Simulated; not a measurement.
**Random rock-salt (Hf, Nb, Zr, Ti)C solid solution (64 atoms): cost and accuracy of settings**

One fixed geometry of random rock-salt (Hf, Nb, Zr, Ti)C solid solution (64 atoms) is solved on a ladder of settings. A setting counts as converged where the r.m.s. difference of forces stays under 1 % of the r.m.s. force.

Program: an electronic-structure code. Level of theory: Kohn-Sham DFT, PBE, PAW (set soft_2), plane waves. Results are calculated unless marked as measured.

**1. Starting point**

The cell holds 64 atoms: 10 Ti, 32 C, 7 Zr, 8 Nb and 7 Hf. Its edges and angles: a = 9.028 Å, b = 9.028 Å, c = 9.028 Å, α = 90.0°, β = 90.0°, γ = 90.0°. It derives from HfC and ZrC, NbC and TiC. Rock-salt lattice (a = 4.514 Å, the mean of the end members), 2 x 2 x 2 cells, metal sites filled at random with 7 Hf, 8 Nb, 7 Zr, 10 Ti; not relaxed, displaced by a Gaussian of 0.02 Å.

What the set-up can't give: The host structure and its lattice constant were typed by rule, without a check against the phase diagram. Spin–orbit coupling is left out, which matters for the levels of the heavy elements.

**2. Plane-wave single point**

The first run fixes the reference, at a cutoff of 420 eV.

input.yaml

```yaml
crystal:
  lattice:
    - [9.028, 0.0, 0.0]
    - [0.0, 9.028, 0.0]
    - [0.0, 0.0, 9.028]
  atoms:
    - { symbol: Ti, position: [0.00125, 0.00141, 0.99962] }
    - { symbol: C, position: [0.25394, 0.00154, 0.00398] }
    - { symbol: Zr, position: [0.00234, 0.24932, 0.25256] }
    - { symbol: C, position: [0.24996, 0.24691, 0.24953] }
    - { symbol: Nb, position: [0.25436, 6.0e-05, 0.25173] }
    - { symbol: C, position: [0.00331, 0.9986, 0.24944] }
    - { symbol: Ti, position: [0.25055, 0.24862, 0.99961] }
    - { symbol: C, position: [0.00075, 0.24996, 0.99489] }
    - { symbol: Zr, position: [0.00126, 0.00062, 0.49965] }
    - { symbol: C, position: [0.24834, 0.99763, 0.49765] }
    - { symbol: Hf, position: [0.00217, 0.24885, 0.75386] }
    - { symbol: C, position: [0.25286, 0.25142, 0.75257] }
    - { symbol: Nb, position: [0.24762, 0.99924, 0.75054] }
    - { symbol: C, position: [0.0018, 0.9977, 0.75277] }
    - { symbol: Ti, position: [0.24703, 0.24933, 0.50192] }
    - { symbol: C, position: [0.0, 0.24988, 0.49992] }
    - { symbol: Nb, position: [0.99831, 0.49767, 0.00474] }
    - { symbol: C, position: [0.24974, 0.50073, 0.00019] }
    - { symbol: Hf, position: [0.99797, 0.74933, 0.25023] }
    - { symbol: C, position: [0.2516, 0.7505, 0.25158] }
    - { symbol: Hf, position: [0.25178, 0.49902, 0.24991] }
    - { symbol: C, position: [0.99731, 0.50352, 0.2493] }
    - { symbol: Nb, position: [0.25342, 0.75041, 0.0004] }
    - { symbol: C, position: [0.9987, 0.7486, 0.00269] }
    - { symbol: Zr, position: [0.00021, 0.50212, 0.49954] }
    - { symbol: C, position: [0.25331, 0.50054, 0.50077] }
    - { symbol: Nb, position: [0.99614, 0.75084, 0.74813] }
    - { symbol: C, position: [0.2514, 0.74777, 0.75223] }
    - { symbol: Ti, position: [0.25229, 0.49668, 0.75221] }
    - { symbol: C, position: [0.00159, 0.50138, 0.75039] }
    - { symbol: Zr, position: [0.25077, 0.74697, 0.50012] }
    - { symbol: C, position: [0.997, 0.74672, 0.50049] }
    - { symbol: Ti, position: [0.50237, 0.99991, 0.00142] }
    - { symbol: C, position: [0.75018, 0.99793, 0.99959] }
    - { symbol: Zr, position: [0.50098, 0.24922, 0.25172] }
    - { symbol: C, position: [0.75104, 0.24833, 0.25225] }
    - { symbol: Nb, position: [0.74699, 0.99656, 0.24606] }
    - { symbol: C, position: [0.49963, 0.00223, 0.25117] }
    - { symbol: Ti, position: [0.75022, 0.24641, 0.99912] }
    - { symbol: C, position: [0.49951, 0.25349, 0.9998] }
    - { symbol: Nb, position: [0.50234, 0.99776, 0.49572] }
    - { symbol: C, position: [0.75185, 0.99875, 0.50001] }
    - { symbol: Ti, position: [0.50016, 0.24987, 0.75252] }
    - { symbol: C, position: [0.74816, 0.248, 0.74848] }
    - { symbol: Ti, position: [0.75342, 0.00333, 0.75242] }
    - { symbol: C, position: [0.49691, 0.99684, 0.74685] }
    - { symbol: Hf, position: [0.75095, 0.24893, 0.50003] }
    - { symbol: C, position: [0.49939, 0.24849, 0.49926] }
    - { symbol: Hf, position: [0.49874, 0.49915, 0.99796] }
    - { symbol: C, position: [0.75053, 0.49621, 0.00177] }
    - { symbol: Zr, position: [0.5003, 0.74705, 0.24739] }
    - { symbol: C, position: [0.74845, 0.75587, 0.25063] }
    - { symbol: Nb, position: [0.75085, 0.49946, 0.25125] }
    - { symbol: C, position: [0.49396, 0.49981, 0.25178] }
    - { symbol: Hf, position: [0.74976, 0.75239, 0.00264] }
    - { symbol: C, position: [0.49783, 0.75045, 0.9998] }
    - { symbol: Ti, position: [0.50054, 0.49925, 0.50099] }
    - { symbol: C, position: [0.75079, 0.5018, 0.50169] }
    - { symbol: Ti, position: [0.50126, 0.75251, 0.75039] }
    - { symbol: C, position: [0.75171, 0.74876, 0.75118] }
    - { symbol: Hf, position: [0.74675, 0.49813, 0.75077] }
    - { symbol: C, position: [0.49832, 0.50214, 0.75269] }
    - { symbol: Zr, position: [0.75148, 0.74972, 0.50151] }
    - { symbol: C, position: [0.50255, 0.74757, 0.49963] }
kpoints:
  mp_grid: { grid: [2, 2, 2] }
hamiltonian:
  xc: pbe
scf:
  occupations: { method: gaussian, width: 0.025 }
output:
  forces: true
  stress: true
  populations: intrinsic
  dos:
    method: { smearing: { sigma: 0.1 } }
    de: 0.1
    projected: { site_lists: { C: [C], Hf: [Hf], Nb: [Nb], Ti: [Ti], Zr: [Zr] } }
  eigenvalues: true
  bader: true
  write_density: true
  write_potential: true
  volumetric_format: npy
```

Launch:

```bash
> dft run input.yaml --threads 4 --pin off --max-ram 8192MiB --backend cpu --events-out ev --progress --plain --runs-dir out
```

Numbers of over 12 decimals in the logs are rounded to 6 here.

The program printed:

```text
Engine: dft, aarch64-unknown-linux-gnu
Pseudopotentials: kind: paw
Pseudopotential: Ti, paw, valence charge 12, recommended cutoff 420 eV (normal), Ti.paw
Pseudopotential: C, paw, valence charge 4, recommended cutoff 420 eV (normal), C.paw
Pseudopotential: Zr, paw, valence charge 12, recommended cutoff 420 eV (normal), Zr.paw
Pseudopotential: Nb, paw, valence charge 13, recommended cutoff 420 eV (normal), Nb.paw
Pseudopotential: Hf, paw, valence charge 26, recommended cutoff 420 eV (normal), Hf.paw
[... 5 lines on functional and potentials left out ...]
Crystal: 64 atoms, lattice volume = 735.825 Å³
Basis set: ecut = 420 eV, 14363 PW (Γ), exchange–correlation on 128×128×128 points (8 copies of the dense FFT grid, shifted against one another)
Bands: 373, of which v1, the nominal top of the filled ones, is band 309 counted from 1 (308 counted from 0)
Symmetry: 1 space group operations
Space group: P1 (ITA 1), of the structure as read, at distance tolerance 9.0e-5 Å
k-points: 8
[... 11 lines on functional and potentials left out ...]
Initial density: superposition of atomic densities (neutral atoms: chi_scale 0, normalization atom), corrected by the library's trained network
Initial wavefunctions: pseudopotential atomic-orbital guess
Functional: x = pbe(κ = 0.804, μ = 0.219515), c = pbe(β = 0.066725)
SCF iter   1: F=—  HF=-208828.816832 eV  |F-HF|=—  |Δ(HF+E_count)|=         —  Δρ=4.89e-3  dr2=6.65e-1  ethr=1.77e-3  ⟨swp⟩=4.6  Hψ=9309  notcnv=0  defer=100
preconditioner: auto → Kerker (q_TF=auto, 2.650 Å⁻¹)  [metal: Δε(μ)=0.024 eV  Ē_g=10.645 eV  σ=0.025 eV  W_gap=0.42  n_scr=250 (ndim 8)  ℏωp=27.5 eV  f_vac=0.000  D(μ)=21.99/eV (n_scr^D=170)]
SCF iter   2: F=—  HF=-208828.779570 eV  |F-HF|=—  |Δ(HF+E_count)|=   3.73e-2  Δρ=2.58e-3  dr2=2.61e-1  ethr=1.08e-4  ⟨swp⟩=2.0  Hψ=3529  notcnv=0  defer=403
SCF iter   3: F=—  HF=-208828.756083 eV  |F-HF|=—  |Δ(HF+E_count)|=   2.35e-2  Δρ=5.36e-4  dr2=1.91e-2  ethr=4.22e-5  ⟨swp⟩=2.0  Hψ=3046  notcnv=0  defer=403
SCF iter   4: F=—  HF=-208828.754787 eV  |F-HF|=—  |Δ(HF+E_count)|=   1.30e-3  Δρ=4.15e-4  dr2=3.35e-3  ethr=3.08e-6  ⟨swp⟩=2.0  Hψ=5051  notcnv=0  defer=403
SCF iter   5: F=—  HF=-208828.753250 eV  |F-HF|=—  |Δ(HF+E_count)|=   1.54e-3  Δρ=1.76e-4  dr2=4.68e-4  ethr=5.42e-7  ⟨swp⟩=2.2  Hψ=5058  notcnv=0  defer=403
SCF iter   6: F=—  HF=-208828.753193 eV  |F-HF|=—  |Δ(HF+E_count)|=   5.71e-5  Δρ=4.36e-5  dr2=3.63e-5  ethr=7.58e-8  ⟨swp⟩=2.0  Hψ=3372  notcnv=0  defer=403
SCF iter   7: F=—  HF=-208828.754463 eV  |F-HF|=—  |Δ(HF+E_count)|=   1.27e-3  Δρ=1.46e-5  dr2=2.25e-6  ethr=5.88e-9  ⟨swp⟩=2.0  Hψ=5346  notcnv=0  defer=403
SCF iter   8: F=—  HF=-208828.754463 eV  |F-HF|=—  |Δ(HF+E_count)|=   2.58e-8  Δρ=9.90e-6  dr2=8.56e-7  ethr=3.65e-10  ⟨swp⟩=3.0  Hψ=5173  notcnv=0  defer=403
SCF iter   9: F=—  HF=-208828.754461 eV  |F-HF|=—  |Δ(HF+E_count)|=   1.28e-6  Δρ=2.97e-6  dr2=1.17e-7  ethr=1.39e-10  ⟨swp⟩=3.0  Hψ=5445  notcnv=0  defer=403
SCF iter  10: F=-208828.754461 eV  HF=-208828.754461 eV  |F-HF|=1.80e-8  |Δ(HF+E_count)|=   9.55e-9  Δρ=1.05e-6  dr2=2.18e-8  ethr=1.62e-11  ⟨swp⟩=13.5  Hψ=20855  notcnv=0
SCF 1 converged in 10 iterations: F = -208828.754461 eV  dr2 = 2.18e-8
  greatest PAW one-centre occupation: 0.999 electrons in one spin orbital (limit 2), on the Ti atom at site 28 (counted from 0), in its partial waves of l = 0
SCF converged after 10 iterations
Free energy (F): -208828.754461 eV
Harris-Foulkes:  -208828.754461 eV  (|F-HF|=1.80e-8)
Internal energy: -208828.746114 eV  (E = F + TS)
E sigma→0 (E₀):  -208828.750288 eV
Entropy (-TS):   -0.008347 eV (-0.130 meV/atom)
Fermi energy:    17.640358 eV
--- Per-component energies (eV) ---
  E_band       = -1140.813438
  E_kinetic    = 14059.747917
  E_local      = -61267.555140  (includes V_loc(G=0)·N_el)
  E_nonlocal   = -6311.714870
  E_hartree    = 26918.344974
  E_xc         = -7206.123925
  E_vxc        = -8106.807124  (∫ρ·V_xc dr)
  E_paw        = -107380.313299  (= ΣΔE_a)
  E_vpaw       = 6648.829649  (= ΣTr[D̂ρ^β])
  E_aug_tail   = 0.001755  (compensation charges beyond the density's cutoff)
  E_ewald      = -67641.133527
  E_smearing   = -0.008347  (= −TS)
  E_closure    = -0.000000  (closes the sum)
  Σ components = -208828.754461   (vs F -208828.754461, Δ=0.00e0)
--- Forces (eV/Å), atoms counted from 1 ---
  atom   1  Ti    -0.17081874    -0.14524303     0.27710134
  atom   2  C     -0.31520159    -0.25690696    -0.61523034
  atom   3  Zr    -0.36216856    -0.36914738    -1.10716079
  atom   4  C      0.14736401    -0.15347385     0.13414983
  atom   5  Nb    -0.34637968     0.25525483    -0.47830031
  atom   6  C     -0.03349541     0.03967545    -0.90005413
  atom   7  Ti     0.28126877    -0.19389172    -0.25033186
  atom   8  C     -0.06147392    -0.26377036     1.12508520
  atom   9  Zr    -0.28850053    -0.09816662     0.07664517
  atom  10  C      0.95235692     0.92222890     0.50069891
  atom  11  Hf    -0.05313907     0.31140179    -0.38450977
  atom  12  C      0.42687311    -0.09466297    -0.19078397
  atom  13  Nb     1.16149289     0.15483208     0.42142059
  atom  14  C     -0.18925312    -0.24732553     0.58807355
[...]
atom  63  Zr    -0.95499825     0.26329191     0.30346560
  atom  64  C     -0.27046388     0.16059576     0.72912893
  max |Σ_I F_I| component: 9.71e-5 eV/Å
--- Stress (GPa, compression-positive) ---
        3.819491      -0.125415      -0.025472
       -0.125415       3.182055       0.031068
       -0.025472       0.031068       3.982113
  P = ⅓ Tr σ = 3.6612 GPa (36.612 kbar)
--- Band table (eV; the first three rows and the last of 8) ---
  k-point 0: bands = ["-43.9388", "-43.9025", "-43.8679", "-43.8508", [... 357 levels ...], "20.2342", "20.2504", "20.2835", "20.3045", "20.3332", "20.3639", "20.3969", "20.4638", "20.4868", "20.5837", "20.6525", "20.7652"]
[...]
--- intrinsic populations: 64 sites ---
  site symbol       q [e]
     0     Ti     11.1110
     1      C      4.7526
     2     Zr     11.3260
[...]
63      C      4.7425
  spilling = -0.000000 (of n_electrons = 618.000000)
--- Bader charges: 64 sites ---
  site symbol  charge [e]  shift [e]
     0     Ti      1.6829     0.0008
     1      C     -1.7237     0.0011
     2     Zr      1.8808     0.0012
[...]
63      C     -1.7872     0.0011
  estimated error of the sums over rays = 8.4e-4 e
```

Run time: 4.9 min. Hardware: 4 threads of Arm Neoverse V2, shared host; peak memory 6 GiB.

Reading the cycles: dr2 is the Hartree energy of the density residual (eV), the measure of convergence; HF is the Harris–Foulkes estimate of the energy, which meets the free energy F at convergence.

The run gave:

```
free energy                             : -208828.7545 eV
free energy per atom                    : -3262.9493 eV/atom
SCF cycles                              : 10
pressure                                : 3.661 GPa
r.m.s. force component                  : 0.5325 eV/Å
longest force                           : 1.54 eV/Å
Fermi energy                            : 17.64 eV
levels partly filled by over 2 per cent : 7
```

The r.m.s. force component of 0.53 eV/Å and the pressure of 3.7 GPa set the scale for the differences below.

**3. Functional LDA**

LDA has no gradient correction and tends to overbind.

This step: Kohn-Sham DFT, LDA, PAW (set soft_2), plane waves.

input.yaml, the sections that differ from step 2:

```yaml
hamiltonian:
  xc: lda
output:
  forces: true
  stress: true
  populations: true
  dos:
    method: { smearing: { sigma: 0.08 } }
    de: 0.1
    projected: { site_lists: { C: [C], Hf: [Hf], Nb: [Nb], Ti: [Ti], Zr: [Zr] } }
  eigenvalues: true
# crystal, kpoints, scf: as in step 2
```

The program printed:

```text
[...]
Crystal: 64 atoms, lattice volume = 735.825 Å³
Basis set: ecut = 420 eV, 14363 PW (Γ)
Bands: 373, of which v1, the nominal top of the filled ones, is band 309 counted from 1 (308 counted from 0)
Symmetry: 1 space group operations
[...]
k-points: 8
[...]
SCF iter   1: F=—  HF=-204752.392050 eV  |F-HF|=—  |Δ(HF+E_count)|=         —  Δρ=9.90e-3  dr2=1.49e0  ethr=1.77e-3  ⟨swp⟩=4.6  Hψ=9327  notcnv=0  defer=106
[...]
SCF iter   9: F=—  HF=-204752.195450 eV  |F-HF|=—  |Δ(HF+E_count)|=   5.40e-7  Δρ=4.23e-6  dr2=2.55e-7  ethr=3.02e-10  ⟨swp⟩=2.1  Hψ=5054  notcnv=0  defer=403
SCF iter  10: F=-204752.195450 eV  HF=-204752.195450 eV  |F-HF|=2.62e-8  |Δ(HF+E_count)|=   3.97e-8  Δρ=1.06e-6  dr2=2.89e-8  ethr=1.62e-11  ⟨swp⟩=9.5  Hψ=11277  notcnv=0
SCF 1 converged in 10 iterations: F = -204752.195450 eV  dr2 = 2.89e-8
[...]
SCF converged after 10 iterations
Free energy (F): -204752.195450 eV
[...]
Internal energy: -204752.186996 eV  (E = F + TS)
E sigma→0 (E₀):  -204752.191223 eV
Entropy (-TS):   -0.008454 eV (-0.132 meV/atom)
Fermi energy:    17.311881 eV
[...]
Σ components = -204752.195450   (vs F -204752.195450, Δ=0.00e0)
--- Forces (eV/Å), atoms counted from 1 ---
  atom   1  Ti    -0.19479267    -0.14311282     0.25900812
  atom   2  C     -0.29747591    -0.28374573    -0.60946334
  atom   3  Zr    -0.34692136    -0.35503987    -1.06068363
  atom   4  C      0.14293850    -0.12911819     0.13339287
[...]
atom  64  C     -0.26809256     0.18351548     0.70573670
  max |Σ_I F_I| component: 1.15e-4 eV/Å
--- Stress (GPa, compression-positive) ---
       -8.034362      -0.121250      -0.028957
       -0.121250      -8.651605       0.024192
       -0.028957       0.024192      -7.872899
  P = ⅓ Tr σ = -8.1863 GPa (-81.863 kbar)
--- Band table (eV; the first three rows and the last of 8) ---
[...]
--- Löwdin populations: 64 sites ---
  site symbol       q [e]
     0     Ti     11.1237
     1      C      4.6978
     2     Zr     11.3316
[...]
63      C      4.6892
  spilling = 0.002296 (of n_electrons = 618.000000)
```

It took 2.4 min on 4 threads; peak memory 5.9 GiB; 9.5 min of CPU time.

Forces differ from the reference by 33 meV/Å r.m.s., 6.1 % of their size; the pressure by -12 GPa.

**4. Functional r2SCAN (500 eV)**

The meta-GGA r2SCAN uses the kinetic energy density as well as the density and its gradient. Besides, the cutoff goes from 420 to 500 eV.

This step: Kohn-Sham DFT, r2SCAN, PAW (set soft_2), plane waves.

input.yaml, as its differences from that of step 3:

```diff
@@ -10,3 +10,3 @@
 hamiltonian:
-  xc: lda
+  xc: r2scan
 scf:
```

The program printed:

```text
[...]
Crystal: 64 atoms, lattice volume = 735.825 Å³
Basis set: ecut = 500 eV, 18805 PW (Γ), exchange–correlation on 288×288×288 points (64 copies of the dense FFT grid, shifted against one another)
Bands: 373, of which v1, the nominal top of the filled ones, is band 309 counted from 1 (308 counted from 0)
Symmetry: 1 space group operations
[...]
k-points: 8
[...]
SCF iter   1: F=—  HF=-209157.621903 eV  |F-HF|=—  |Δ(HF+E_count)|=         —  Δρ=1.40e-2  dr2=1.89e0  dr2_τ=4.44e0  ethr=1.77e-3  ⟨swp⟩=5.0  Hψ=9391  notcnv=0  defer=228
[...]
SCF iter  11: F=—  HF=-209158.839561 eV  |F-HF|=—  |Δ(HF+E_count)|=   3.56e-7  Δρ=5.57e-6  dr2=3.94e-7  dr2_τ=2.23e-8  ethr=1.27e-10  ⟨swp⟩=2.0  Hψ=5054  notcnv=0  defer=408
SCF iter  12: F=-209158.839561 eV  HF=-209158.839561 eV  |F-HF|=2.55e-8  |Δ(HF+E_count)|=   8.05e-8  Δρ=2.74e-6  dr2=7.81e-8  dr2_τ=6.21e-9  ethr=1.62e-11  ⟨swp⟩=8.2  Hψ=13647  notcnv=0
SCF 1 converged in 12 iterations: F = -209158.839561 eV  dr2 = 7.81e-8
[...]
SCF converged after 12 iterations
Free energy (F): -209158.839561 eV
[...]
Internal energy: -209158.831684 eV  (E = F + TS)
E sigma→0 (E₀):  -209158.835622 eV
Entropy (-TS):   -0.007878 eV (-0.123 meV/atom)
Fermi energy:    17.751268 eV
[...]
Σ components = -209158.839561   (vs F -209158.839561, Δ=0.00e0)
--- Forces (eV/Å), atoms counted from 1 ---
  atom   1  Ti    -0.17070231    -0.13502365     0.29079422
  atom   2  C     -0.36414381    -0.25856780    -0.63001578
  atom   3  Zr    -0.36630699    -0.41962972    -1.12476219
  atom   4  C      0.13800755    -0.12765542     0.13433635
[...]
atom  64  C     -0.28329813     0.18977973     0.77373837
  max |Σ_I F_I| component: 2.11e-4 eV/Å
--- Stress (GPa, compression-positive) ---
        3.118373      -0.124116      -0.006577
       -0.124116       2.451925       0.024350
       -0.006577       0.024349       3.240068
  P = ⅓ Tr σ = 2.9368 GPa (29.368 kbar)
--- Band table (eV; the first three rows and the last of 8) ---
[...]
--- Löwdin populations: 64 sites ---
  site symbol       q [e]
     0     Ti     11.0327
     1      C      4.7780
     2     Zr     11.2469
[...]
63      C      4.7728
  spilling = 0.002436 (of n_electrons = 618.000000)
```

The job ended after 4.7 min (4 threads; peak memory 5.7 GiB).

The program notes that it cut back its work space to fit the memory limit.

Forces differ from the reference by 31 meV/Å r.m.s., 5.8 % of their size; the pressure by -0.72 GPa.

[end of part 1 of 3]

[Logs are printed without paths, hosts, clocks, repeated set-up lines and the standing remarks that a program may print on its own settings, such as how far it seeks lower states.]

[Hosts, paths, dates, database ids (printed as entryN), source tags and the programs' standing remarks are cut or masked in the printed files.]
